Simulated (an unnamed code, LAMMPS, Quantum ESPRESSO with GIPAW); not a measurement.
# NMR parameters of a model of amorphous boron-doped silica, Si12B2O27, part 3 of 3

LAMMPS, the unnamed code and Quantum ESPRESSO with GIPAW; PBE.

So far. Step 3 (Electric field gradients): Valence density in the ac plane at fractional y = 0.596, with atoms of Si and B and O within 0.2 Å of it. It is the smooth field of the valence electrons, not physical close to the nuclei.

### 5. GIPAW: job nmr

Level of this step: DFT, PBE, plane-wave PAW (pslibrary 1.0.0 recipes), scalar-relativistic, GIPAW shieldings (Quantum ESPRESSO with GIPAW).

A weak, long-wave magnetic field induces currents, and the field that they make at each nucleus is its shielding.

nmr.in reads:

```
&inputgipaw
  job = 'nmr'
  prefix = 'x'
  tmp_dir = './tmp/'
  restart_mode = 'from_scratch'
  verbosity = 'low'
  q_gipaw = 0.01
  spline_ps = .true.
  conv_threshold = 1.0d-12
  use_nmr_macroscopic_shape = .false.
  pawproj(1) = .true.
  pawproj(2) = .true.
  pawproj(3) = .true.
/
```

Started as:

```sh
mpirun -np 4 gipaw.x -in nmr.in > nmr.out
```

Log:

```text
[banner, memory and clock lines left out]
[a note of our patched build left out]

     Parallelizing q-star over 1 images

     IMPORTANT: XC functional enforced from input :
     Exchange-correlation= PBE
                           (   1   4   3   4   0   0   0)
     Any further DFT definition will be discarded
     Please, verify this is what you really want

     Check: negative core charge=   -0.000003

     negative rho (up, down):  1.208E-04 0.000E+00
[...]
alpha_pv=     38.7713 eV

     spline_ps is .false., expect some extrapolation errors

     q-space interpolation up to    60.00 Rydberg

     GIPAW job: nmr
     NMR macroscopic correction: no
[...]
Computing the magnetic susceptibility     isolve=0    ethr=  0.1000E-11
     Starting from scratch
     k-point #    1 of     1      pool #  1

     End of magnetic susceptibility calculation

     f-sum rule (1st term):
          -203.3622          0.0330          0.1176
             0.0346       -203.3803          0.0596
             0.1170          0.0580       -203.3808

     f-sum rule (2nd term):
            -4.6421          0.0041         -0.0040
             0.0046         -4.6228         -0.0019
            -0.0038         -0.0021         -4.6284

     f-sum rule (should be  -208.0049):
          -208.0043          0.0372          0.1136
             0.0392       -208.0031          0.0577
             0.1132          0.0559       -208.0093

[... susceptibilities left out ...]
     Contributions to the NMR chemical shifts: -------------------------------

     Macroscopic shape contribution in ppm:                    0.00
             0.0000          0.0000          0.0000
             0.0000          0.0000          0.0000
             0.0000          0.0000          0.0000

     Core contribution in ppm:

     Atom  1  Si  pos: (  0.249255  0.567157  0.085586)  core sigma:         837.79
     Atom  2  Si  pos: (  0.362830  0.904601  0.172175)  core sigma:         837.79
     Atom  3  Si  pos: (  0.756332  0.008349  0.345494)  core sigma:         837.79
     Atom  4  Si  pos: (  0.825890  0.517668  0.943300)  core sigma:         837.79
     Atom  5  Si  pos: (  0.035004  0.935000  0.349006)  core sigma:         837.79
[...]
Atom 12  Si  pos: (  0.102707  0.462259  0.735164)  core sigma:         837.79
     Atom 13  B   pos: (  0.906924  0.797747  0.833871)  core sigma:         165.26
     Atom 14  B   pos: (  0.549602  0.514744  0.540062)  core sigma:         165.26
     Atom 15  O   pos: (  0.344487  0.726725  0.111865)  core sigma:         271.07
     Atom 16  O   pos: (  0.212821  0.947076  0.281913)  core sigma:         271.07
     Atom 17  O   pos: (  0.009518  0.752410  0.389626)  core sigma:         271.07
     Atom 18  O   pos: (  0.650896  0.523586  0.878124)  core sigma:         271.07
     Atom 19  O   pos: (  0.819302  0.773549  0.702767)  core sigma:         271.07
[...]
Atom 41  O   pos: (  0.162382  0.522598  0.248412)  core sigma:         271.07

     Bare contribution in ppm:

     Atom  1  Si  pos: (  0.249255  0.567157  0.085586)  bare sigma:         -25.74
[...]
Atom  2  Si  pos: (  0.362830  0.904601  0.172175)  bare sigma:         -25.08
[...]
Atom  3  Si  pos: (  0.756332  0.008349  0.345494)  bare sigma:         -25.45
[...]
Atom  4  Si  pos: (  0.825890  0.517668  0.943300)  bare sigma:         -26.14
[...]
Atom  5  Si  pos: (  0.035004  0.935000  0.349006)  bare sigma:         -25.13
[...]
Atom 12  Si  pos: (  0.102707  0.462259  0.735164)  bare sigma:         -25.61
[...]
Atom 13  B   pos: (  0.906924  0.797747  0.833871)  bare sigma:         -53.01
[...]
Atom 14  B   pos: (  0.549602  0.514744  0.540062)  bare sigma:         -52.13
[...]
Atom 17  O   pos: (  0.009518  0.752410  0.389626)  Total sigma:         198.22
[...]
O      17    anisotropy:     80.66    eta:    0.3016
[...]
Atom 18  O   pos: (  0.650896  0.523586  0.878124)  Total sigma:         195.29
[...]
O      18    anisotropy:     66.95    eta:    0.1333
[...]
Atom 19  O   pos: (  0.819302  0.773549  0.702767)  Total sigma:         174.91
[...]
O      19    anisotropy:   -101.28    eta:    0.8189
[...]
Atom 20  O   pos: (  0.915819  0.412191  0.814370)  Total sigma:         189.59
[...]
O      20    anisotropy:     73.86    eta:    0.2010
[...]
Atom 21  O   pos: (  0.010223  0.979081  0.804398)  Total sigma:         175.94
[...]
O      21    anisotropy:    -97.65    eta:    0.5332
[...]
Atom 22  O   pos: (  0.153354  0.281622  0.740026)  Total sigma:         215.85
[...]
O      22    anisotropy:     87.01    eta:    0.1011
[...]
Atom 23  O   pos: (  0.096176  0.065189  0.527102)  Total sigma:         211.42
[...]
O      23    anisotropy:     78.82    eta:    0.1957
[...]
Atom 24  O   pos: (  0.400741  0.051540  0.061560)  Total sigma:         205.25
[...]
O      24    anisotropy:     84.36    eta:    0.2328
[...]
Atom 25  O   pos: (  0.360124  0.423016  0.031612)  Total sigma:         192.53
[...]
O      25    anisotropy:     67.81    eta:    0.3717
[...]
Atom 26  O   pos: (  0.748430  0.188656  0.292232)  Total sigma:         215.61
[...]
O      26    anisotropy:     97.21    eta:    0.1206
[...]
Atom 27  O   pos: (  0.730751 -0.017256  0.530877)  Total sigma:         196.58
[...]
O      27    anisotropy:     76.83    eta:    0.1786
[...]
Atom 28  O   pos: (  0.144690  0.538947  0.566351)  Total sigma:         211.38
[...]
O      28    anisotropy:     79.76    eta:    0.1574
[...]
Atom 29  O   pos: (  0.463471  0.451522  0.660044)  Total sigma:         170.68
[...]
O      29    anisotropy:   -107.41    eta:    0.8015
[...]
Atom 30  O   pos: (  0.900463  0.405484  0.445726)  Total sigma:         204.95
[...]
O      30    anisotropy:     74.64    eta:    0.2025
[...]
Atom 31  O   pos: (  0.585367  0.216265  0.815753)  Total sigma:         203.56
[...]
O      31    anisotropy:     62.01    eta:    0.3713
[...]
Atom 32  O   pos: (  0.594729  0.420955  0.419032)  Total sigma:         177.76
[...]
O      32    anisotropy:   -116.03    eta:    0.5451
[...]
Atom 33  O   pos: (  0.542198  0.910787  0.239334)  Total sigma:         212.71
[...]
O      33    anisotropy:     96.60    eta:    0.0507
[...]
Atom 34  O   pos: (  0.346268  0.048975  0.708852)  Total sigma:         209.93
[...]
O      34    anisotropy:     77.83    eta:    0.1403
[...]
Atom 35  O   pos: (  0.543815  0.884330  0.763631)  Total sigma:         209.73
[...]
O      35    anisotropy:     85.72    eta:    0.2032
[...]
Atom 36  O   pos: (  0.897701  0.693554  0.954207)  Total sigma:         163.76
[...]
O      36    anisotropy:   -105.06    eta:    0.3950
[...]
Atom 37  O   pos: (  0.786464  0.467929  0.171670)  Total sigma:         216.54
[...]
O      37    anisotropy:     94.48    eta:    0.1388
[...]
Atom 38  O   pos: (  0.586206  0.669554  0.535558)  Total sigma:         180.22
[...]
O      38    anisotropy:   -110.32    eta:    0.2951
[...]
Atom 39  O   pos: (  0.936362 -0.053474  0.311260)  Total sigma:         200.24
[...]
O      39    anisotropy:     72.38    eta:    0.3706
[...]
Atom 40  O   pos: (  0.178925  0.564304  0.876259)  Total sigma:         191.27
[...]
O      40    anisotropy:     68.71    eta:    0.3328
[...]
Atom 41  O   pos: (  0.162382  0.522598  0.248412)  Total sigma:         213.64
[...]
O      41    anisotropy:     91.18    eta:    0.1623
[...]
```

This build of gipaw.x prints that it isn't audited and that its numbers are no references by themselves.

The f-sum rule, a check on cutoff and mesh, is missed by at most 0.0044 electrons on its diagonal, or 1.1e-4 an atom. Its off-diagonal terms don't vanish on a single k-point.

### 6. Sites, surroundings and shifts

A spectrum shows classes of sites and no single atoms, so each atom is labelled by its neighbours.

Reference lines, from the same functional and files: 29Si: δ = (307.6 − σ) / 1.246, zero at TMS, fitted to 11 measured sites in Al2Si2O5(OH)4, Al2SiO5, BaSiO3, Li2Si2O5, LiAlSi2O6, Mg3Si4O10(OH)2, Na2Si2O5, SiO2 and SrLi2SiO4 and others, with a scatter of 1.4 ppm (standard error over the points kept); 11B: δ = (94.1 − σ) / 0.982, zero at BF3·OEt2, fitted to 4 measured sites in BN, Ca(BH4)2, CaB2Si2O8 and Na2Al2B2O7, with a scatter of 0.19 ppm (standard error over the points kept); 17O: δ = (263.5 − σ) / 1.182, zero at liquid water, fitted to 7 measured sites in Al2O3, Li2SO4·H2O, MgO, Na2Si2O5 and SiO2, with a scatter of 5.0 ppm (standard error over the points kept). Those crystals were relaxed in atoms and cell by the unnamed code on the PAW set used for this model (soft_1). The σ that goes into the lines is σ_iso plus the shape term of a spherical sample, 7.0 ppm here. The silicon line rests on four-coordinate oxides alone. NaBH4 (an ordered model of a disordered phase, 8 ppm off the line) was left out of the boron fit. Of the shifts, some of 29Si (fitted from -108.5 to -68 ppm) lie beyond the fitted range, where the error can exceed the scatter.

The shieldings hold no macroscopic shape term. Neighbours count within bond cut-offs, each next neighbour once, also across a shared edge; Qn counts bridges to any network cation, and angles are those at anions between two network cations; modifiers count anions within a fixed reach (Li 2.6, Na and Ca 3.0, Sr 3.2, Ba 3.4, K 3.45 Å to O), and bonds to H stay out of an anion's mean; (×n) marks like atoms. Qn is a tetrahedron with n bridging anions; a number in brackets is a coordination number. C_Q is for 11B and 17O.

```tsv
atom	surroundings	further	mean bond (Å)	bridge angle (°)	σ_iso (ppm)	span (ppm)	δ_iso (ppm)	C_Q (MHz)	η_Q
Si1	Q4	next 4 Si	1.632	143	433.2	19.6	-106.4	-	-
Si2	Q4	next 4 Si	1.637	151	443.2	19.5	-114.4	-	-
Si3	Q4	next 4 Si	1.644	146	434.6	19.4	-107.6	-	-
Si4	Q4	next 1 B, 3 Si	1.626	139	424.7	10.0	-99.6	-	-
Si5	Q4	next 4 Si	1.643	150	441.0	24.8	-112.7	-	-
Si6	Q4	next 2 B, 2 Si	1.623	142	436.1	12.1	-108.8	-	-
Si7	Q4	next 4 Si	1.626	137	425.5	8.1	-100.2	-	-
Si8	Q4	next 1 B, 3 Si	1.625	148	439.5	21.3	-111.5	-	-
Si9	Q4	next 4 Si	1.632	145	434.2	13.5	-107.2	-	-
Si10	Q4	next 1 B, 3 Si	1.628	146	435.5	10.5	-108.2	-	-
Si11	Q4	next 1 B, 3 Si	1.632	130	419.5	21.0	-95.4	-	-
Si12	Q4	next 4 Si	1.632	142	430.0	22.7	-103.9	-	-
B13	B[3]	next 3 Si	1.374	133	74.1	13.9	13.3	2.49	0.18
B14	B[3]	next 3 Si	1.379	138	75.7	8.0	11.7	2.59	0.08
O15	bridging Si-O-Si	-	1.623	154	209.4	-	39.9	-6.58	0.05
O16	bridging Si-O-Si	-	1.644	157	205.2	-	43.4	-7.38	0.16
O17	bridging Si-O-Si	-	1.625	155	198.2	-	49.3	-6.59	0.02
O18	bridging Si-O-Si	-	1.616	135	195.3	-	51.8	-5.33	0.57
O19	bridging B-O-Si	-	1.498	141	174.9	-	69.1	-6.69	0.65
O20	bridging Si-O-Si	-	1.631	129	189.6	-	56.6	-5.40	0.27
O21	bridging B-O-Si	-	1.505	133	175.9	-	68.2	-6.04	0.51
O22	bridging Si-O-Si	-	1.619	161	215.8	-	34.4	-6.75	0.13
O23	bridging Si-O-Si	-	1.628	148	211.4	-	38.2	-6.51	0.25
O24	bridging Si-O-Si	-	1.618	138	205.2	-	43.4	-5.80	0.21
O25	bridging Si-O-Si	-	1.637	128	192.5	-	54.1	-5.63	0.48
O26	bridging Si-O-Si	-	1.621	151	215.6	-	34.6	-6.56	0.26
O27	bridging Si-O-Si	-	1.628	138	196.6	-	50.7	-5.83	0.43
O28	bridging Si-O-Si	-	1.639	138	211.4	-	38.2	-6.49	0.17
O29	bridging B-O-Si	-	1.513	129	170.7	-	72.6	-6.56	0.88
O30	bridging Si-O-Si	-	1.626	136	205.0	-	43.6	-5.68	0.27
O31	bridging Si-O-Si	-	1.636	131	203.6	-	44.8	-5.80	0.52
O32	bridging B-O-Si	-	1.505	138	177.8	-	66.6	-6.60	0.64
O33	bridging Si-O-Si	-	1.654	157	212.7	-	37.1	-7.60	0.17
O34	bridging Si-O-Si	-	1.629	141	209.9	-	39.4	-6.01	0.31
O35	bridging Si-O-Si	-	1.619	140	209.7	-	39.6	-5.72	0.17
O36	bridging B-O-Si	-	1.508	126	163.8	-	78.5	-5.82	0.38
O37	bridging Si-O-Si	-	1.622	168	216.5	-	33.8	-6.79	0.03
O38	bridging B-O-Si	-	1.500	148	180.2	-	64.6	-6.72	0.50
O39	bridging Si-O-Si	-	1.667	138	200.2	-	47.6	-7.56	0.12
O40	bridging Si-O-Si	-	1.638	140	191.3	-	55.2	-6.24	0.20
O41	bridging Si-O-Si	-	1.640	151	213.6	-	36.3	-6.78	0.10
```

Gathered by surroundings (P_Q = |C_Q| (1 + η²/3)^½):

```tsv
nucleus	surroundings	atoms	scale	mean (ppm)	range (ppm)	mean P_Q (MHz)
29Si	Q4	12	δ_iso	-106.3	-114.4 to -95.4	-
11B	B[3]	2	δ_iso	12.5	11.7 to 13.3	2.55
17O	bridging B-O-Si	6	δ_iso	69.9	64.6 to 78.5	6.80
17O	bridging Si-O-Si	21	δ_iso	43.4	33.8 to 56.6	6.41
```

Simulated spectrum: 29Si MAS at 25 kHz, 9.4 T (79.6 MHz), lines broadened by 2 ppm; rigid lattice, with dipolar and J couplings left out.

δ (ppm), intensity and a bar:
```
    -86.7       0.00 
    -87.7       0.00 
    -88.8       0.00 
    -89.8       0.00 
    -90.9       0.00 
    -91.9       0.01 
    -93.0       0.01 
    -94.0       0.08 ##
    -95.0       0.26 ########
    -95.5       0.30 #########
    -96.1       0.22 #######
    -97.1       0.07 ##
    -98.2       0.12 ###
    -99.2       0.42 #############
    -99.9       0.55 #################
   -100.3       0.51 ###############
   -101.3       0.19 ######
   -102.4       0.11 ###
   -103.4       0.28 ########
   -103.9       0.33 ##########
   -104.5       0.29 #########
   -105.5       0.31 #########
   -106.5       0.72 ######################
   -107.6       1.00 ##############################
   -107.7       1.00 ##############################
   -108.6       0.78 #######################
   -109.7       0.33 ##########
   -110.7       0.28 ########
   -111.8       0.46 ##############
   -112.2       0.48 ##############
   -112.8       0.44 #############
   -113.9       0.37 ###########
   -114.9       0.27 ########
   -115.9       0.08 ##
   -117.0       0.02 #
   -118.0       0.01 
   -119.1       0.01 
   -120.1       0.00 
   -121.2       0.00 
   -122.2       0.00 
   -123.2       0.00
```

Well-separated maxima, weaker and overlapping ones left out (ppm: height): -95.5: 0.30, -99.9: 0.55, -103.9: 0.33, -107.7: 1.00, -112.2: 0.48.

Simulated spectrum: 11B fast MAS, 9.4 T (128.4 MHz), central transition to second order, lines broadened by 1.2 ppm; rigid lattice, with dipolar and J couplings and satellite transitions left out.

δ (ppm), intensity and a bar:
```
     16.8       0.00 
     15.7       0.00 
     14.7       0.00 
     13.6       0.01 
     12.6       0.01 
     11.6       0.06 ##
     10.5       0.29 #########
      9.5       0.46 ##############
      8.4       0.84 #########################
      7.7       1.00 ##############################
      7.4       0.99 ##############################
      6.4       0.76 #######################
      5.3       0.64 ###################
      4.3       0.59 ##################
      3.3       0.56 #################
      2.2       0.56 #################
      1.2       0.58 #################
      0.1       0.66 ####################
     -0.6       0.72 ######################
     -0.9       0.71 #####################
     -1.9       0.60 ##################
     -3.0       0.53 ################
     -4.0       0.51 ###############
     -5.1       0.20 ######
     -6.1       0.10 ###
     -7.1       0.09 ###
     -8.2       0.08 ###
     -9.2       0.08 ##
    -10.3       0.06 ##
    -11.3       0.04 #
    -12.3       0.04 #
    -13.4       0.03 #
    -14.4       0.00 
    -15.5       0.00 
    -16.5       0.00 
    -17.5       0.00 
    -18.6       0.00 
    -19.5       0.00
```

Well-separated maxima, weaker and overlapping ones left out (ppm: height): 7.7: 1.00, -0.6: 0.72.

Simulated spectrum: 17O fast MAS, 9.4 T (54.3 MHz), central transition to second order, lines broadened by 4 ppm; rigid lattice, with dipolar and J couplings and satellite transitions left out.

```json
{"δ (ppm)": "101", "intensity": "0.00"}
{"δ (ppm)": "90", "intensity": "0.00"}
{"δ (ppm)": "79", "intensity": "0.00"}
{"δ (ppm)": "68", "intensity": "0.03"}
{"δ (ppm)": "57", "intensity": "0.09"}
{"δ (ppm)": "46", "intensity": "0.16"}
{"δ (ppm)": "35", "intensity": "0.28"}
{"δ (ppm)": "23", "intensity": "0.44"}
{"δ (ppm)": "12", "intensity": "0.72"}
{"δ (ppm)": "1", "intensity": "0.97"}
{"δ (ppm)": "-3", "intensity": "1.00"}
{"δ (ppm)": "-10", "intensity": "0.95"}
{"δ (ppm)": "-21", "intensity": "0.86"}
{"δ (ppm)": "-32", "intensity": "0.79"}
{"δ (ppm)": "-43", "intensity": "0.72"}
{"δ (ppm)": "-54", "intensity": "0.71"}
{"δ (ppm)": "-66", "intensity": "0.62"}
{"δ (ppm)": "-77", "intensity": "0.46"}
{"δ (ppm)": "-88", "intensity": "0.48"}
{"δ (ppm)": "-99", "intensity": "0.36"}
{"δ (ppm)": "-110", "intensity": "0.32"}
{"δ (ppm)": "-121", "intensity": "0.20"}
{"δ (ppm)": "-132", "intensity": "0.15"}
{"δ (ppm)": "-143", "intensity": "0.10"}
{"δ (ppm)": "-155", "intensity": "0.07"}
{"δ (ppm)": "-166", "intensity": "0.05"}
{"δ (ppm)": "-177", "intensity": "0.03"}
{"δ (ppm)": "-188", "intensity": "0.02"}
{"δ (ppm)": "-199", "intensity": "0.01"}
{"δ (ppm)": "-210", "intensity": "0.01"}
{"δ (ppm)": "-221", "intensity": "0.01"}
{"δ (ppm)": "-232", "intensity": "0.01"}
{"δ (ppm)": "-244", "intensity": "0.00"}
{"δ (ppm)": "-255", "intensity": "0.00"}
{"δ (ppm)": "-266", "intensity": "0.00"}
{"δ (ppm)": "-277", "intensity": "0.00"}
{"δ (ppm)": "-287", "intensity": "0.00"}
```

Well-separated maxima, weaker and overlapping ones left out (ppm: height): -3: 1.00.

### 7. Summary of results

| Quantity | Value |
| --- | --- |
| non-bridging anions per network cation | 0.00 |
| share of four-coordinate boron | 0 of 2 |
| 29Si in Q4 | 12 atoms, mean δ_iso -106.3 ppm |
| 11B, B with 3 neighbours | 2 atoms, mean δ_iso 12.5 ppm, mean P_Q 2.55 MHz |
| 17O, bridging B-O-Si | 6 atoms, mean δ_iso 69.9 ppm, mean P_Q 6.80 MHz |
| 17O, bridging Si-O-Si | 21 atoms, mean δ_iso 43.4 ppm, mean P_Q 6.41 MHz |

What this shows: The 41 atoms fall into 4 classes of surroundings; 29Si covers δ_iso -114.4 to -95.4 ppm over Q4. Over the 12 sites of class Q4, δ_iso falls with the mean bridging angle, by 0.94 ppm for each degree (correlation -0.95). The cell shrank by 4.4 % in volume. The shares of structural units belong to this one small cell, cooled at 20 K/ps, and are not those of a real glass; strain and the lack of motion tend to raise C_Q of tetrahedral and modifier sites. In tests on four oxide crystals this set-up gave field gradients 4 to 9 % above those of a second PAW code at oxygen, and 6 % below at Al in corundum. The response used a single k-point, (¼, ¼, ¼). In tests on three oxide cells of about 25 atoms that left errors of 1 to 3.5 ppm on Si and Al, under 1 ppm on B, Li and H and 5 to 12 ppm on O (r.m.s., against a shifted 2×2×2 mesh); other nuclei were not tested. Spans missed by up to 10 ppm on Si and Al and by tens of ppm on O, so none are given for anions.

[Banner, clock, file and message-heading lines were taken out of the pw.x and gipaw.x logs.]

[Logs are printed without paths, hosts, clocks, repeated set-up lines and the standing remarks that a program may print on its own settings, such as how far it seeks lower states.]

[Hosts, paths, dates, database ids (printed as entryN), source tags and the programs' standing remarks are cut or masked in the printed files.]

[Where a shifted k mesh is named, it is that of the shielding runs; field gradients and relaxations by the unnamed code can have run on the unshifted mesh.]

[This study's Quantum ESPRESSO runs used a patched development version (8.0dev).]
